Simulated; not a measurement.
# HfC/BP/TaC: predicting the conductance of a thicker barrier

Set-up. Plane waves with PAW datasets, PBE. Interfaces are relaxed in a short slab (with D3(BJ) where the barrier is layered), set between ideal electrode layers that go on as semi-infinite leads, and the zero-bias conductance G at 300 K comes from T(E) on a typed mesh. The error is the largest of the program's estimates from energy step, mesh, the leads' potential steps and neutrality; its separate bound for narrow resonances between the energies solved isn't counted and can be far larger. The lower electrode is HfC (rock salt 111), the upper TaC (rock salt 111) and the barrier BP (zinc blende 111), on a net of side 3.217 Å; d is the distance between the electrodes' last planes.

Runs in hand:

```
planes in the barrier  d (Å)  G (S/m²)  error (%)  lead step (meV)
                    4   6.97   3.04e13         39               54
                    6   9.64   2.49e13         78               87
                    8  12.31   6.80e12         79               87
                   10  14.98   3.22e12         62               87
```

Task: A further run has 12 planes, d = 17.65 Å. Fit G ∝ exp(−βd) to the rows shown and predict its conductance.

**Worked fit.** Take y = ln G: 31.05, 30.85, 29.55 and 28.80. The means are d = 10.98 Å and y = 30.06; Σ(Δd Δy) = −10.73 and Σ(Δd)² = 35.64, so the slope is −0.301 Å⁻¹ (β = 0.301 Å⁻¹). At d = 17.65 Å, y = 30.06 − 0.301 × 6.67 = 28.05, or G = 1.52e12 S/m².

What the calculation gave: The run gave 1.91e12 S/m², with an error estimate of 56 % and a lead step of 87 meV. The prediction is 0.798 times that, too low by 20 %. That lies within the runs' own error estimates, carried through the fit.

Caveats: The interfaces are ideal, one cell wide, strained to a common net and relaxed from one registry with their symmetry kept. PBE's gaps are too small, so true decay constants are likely larger where the Fermi level lies deep in a gap. No spin-orbit coupling, phonons, disorder or image charges enter. The rows shown are chosen by tests on error estimates (under 100 to 120 %), lead steps (under 150 meV, though the program warns over 25), intact interfaces and, for fits, a steady trend in the rows shown; the data set holds 414 series of this kind, and not all pass.

Measured cost of this study's runs, whether or not they are used above (PBE, cutoff 420 eV), all on 4 threads of Intel Xeon 6975P-C (Granite Rapids), shared host:

| run | formula | atoms | k-mesh | wall time |
| --- | --- | --- | --- | --- |
| cell relaxation | HfC | 6 | 12×12×4 | 8 s |
| cell relaxation | TaC | 6 | 12×12×4 | 3.4 s |
| relaxation of atoms | Hf2Ta2B3P3C4 | 14 | 8×8×1 | 41 s |
| SCF and transmission | Hf7Ta7B2P2C16 | 34 | 12×12×1 | 93 s |
| SCF and transmission | Hf7Ta7B3P3C16 | 36 | 12×12×1 | 1.9 min |
| SCF and transmission | Hf7Ta7B4P4C16 | 38 | 12×12×1 | 1.8 min |
| SCF and transmission | Hf7Ta7B5P5C16 | 40 | 12×12×1 | 2.1 min |
| SCF and transmission | Hf7Ta7B6P6C16 | 42 | 12×12×1 | 2.1 min |

[Logs are printed without paths, hosts, clocks, repeated set-up lines and the standing remarks that a program may print on its own settings, such as how far it seeks lower states.]
